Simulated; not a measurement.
Entries from a set of simulations; values are calculated unless marked as measured.

**Rh wire along [111], 13 atoms a period: bands along the axis**

The cell holds 13 atoms: 13 Rh. Cell: a = 12.216 Å, b = 11.491 Å, c = 6.367 Å, α = 90.0°, β = 90.0°, γ = 90.0°. Vacuum lies along a and b. The structure's axis is c.

- method: DFT PBE, plane waves, PAW; relaxation of a wire's period; PAW set soft_1 (and 1 further level or step)
- program: unnamed code
- settings of one run: cutoff 420 eV, 1×1×13 k-mesh, Fermi-Dirac occupations, smearing width 0.05 eV, PAW set soft 1
- cost: 2 runs, 3.7 min in all on 4 threads of Arm Neoverse V1, shared host (the runs of this entry)
- notes: Values taken over the cell’s volume include its vacuum.
- cell length, PBE: 6.367 Å
- ballistic conductance by band crossings, a lower bound, PBE: 4 G₀

Under PBE the cell's length is 6.37 Å, and the bands cross the Fermi level 4 times between Γ and Z, which gives a perfect wire at least 4 G₀ (opposite crossings within one step of the path cancel in such a count). No spin was allowed, though thin wires with open d shells can turn magnetic.

[Hosts, paths, dates, database ids (printed as entryN), source tags and the programs' standing remarks are cut or masked in the printed files.]
